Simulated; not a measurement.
## Collinear magnetic orders of 1 ML Ni on Os(0001), hcp site, 3 substrate layers: cost of one run

PBE; plane-wave spin-polarised DFT, collinear, PAW, self-consistent single point; PAW set soft_1. The cell holds 8 atoms.

This order needs a doubled cell of 8 atoms.

Contents of input.yaml:

```yaml
crystal:
  lattice:
    - [2.7341, 0.0, 0.0]
    - [-2.7341, 4.7356, 0.0]
    - [0.0, 0.0, 20.394535]
  atoms:
    - { symbol: Os, position: [0.0, 0.0, 0.343229] }
    - { symbol: Os, position: [0.0, 0.5, 0.343229] }
    - { symbol: Os, position: [0.666667, 0.1666665, 0.449133] }
    - { symbol: Os, position: [0.666667, 0.6666665, 0.449133] }
    - { symbol: Os, position: [0.0, 0.0, 0.555036] }
    - { symbol: Os, position: [0.0, 0.5, 0.555036] }
    - { symbol: Ni, position: [0.666667, 0.1666665, 0.656771], spin: 1.0 }
    - { symbol: Ni, position: [0.666667, 0.6666665, 0.656771], spin: -1.0 }
magnetization:
  spin_polarized: true
kpoints:
  mp_grid: { grid: [16, 8, 1] }
hamiltonian:
  xc: pbe
  pseudopotentials: { kind: paw, paw: { folder: soft_1 } }
scf:
  occupations: { method: fermi_dirac, width: 0.1 }
  lower_state_search: "off"
checkpoint:
  write: ground.run
  compress: false
  write_wavefunctions: false
  write_every: 100000
```

Started as:

```bash
$ dft run input.yaml --threads 4 --pin off --max-ram 8192MiB --backend cpu --events-out ev --progress --plain --runs-dir out
```

The cutoff in use is 420 eV. For reference, a run of the same kind (4 atoms, 30 k-points, 41 bands, 2,607 plane waves and two spins; 20 SCF cycles) took 14 s and 0.53 GiB on the same hardware.

What time and memory should one allow on 4 threads of Arm Neoverse V2, shared host?

A cutoff of 420 eV is a sphere of radius 10.5 Å⁻¹, so a cell of 264 Å³ holds about V·G³/6π² = 5,161 plane waves. Symmetry cuts the 16×8×1 mesh from 128 to 41 points. The run has 41 k-points, 81 bands, 5,163 plane waves and two spins. Taking the work of a cycle as k-points × spins × bands × plane waves, that is 5.3 times the reference, or 77 s at the reference's 20 cycles. The run needed 23 SCF cycles, which makes it about 88 s. One copy of the wavefunctions takes 0.51 GiB at 16 bytes a coefficient, against 0.096 GiB in the reference; grids, projectors and work arrays come on top. Measured: about 41 s, with a peak of 1.3 GiB. The run was quicker than this simple count says.

[Logs and program files are shortened in this print: banners, set-up blocks, solver, clock and traceback lines can be left out without a mark of their own.]

[Logs are printed without paths, hosts, clocks, repeated set-up lines and the standing remarks that a program may print on its own settings, such as how far it seeks lower states.]

[Hosts, paths, dates, database ids (printed as entryN), source tags and the programs' standing remarks are cut or masked in the printed files.]

[Where a cell is said to come from a database of computed structures, the database is the Materials Project.]
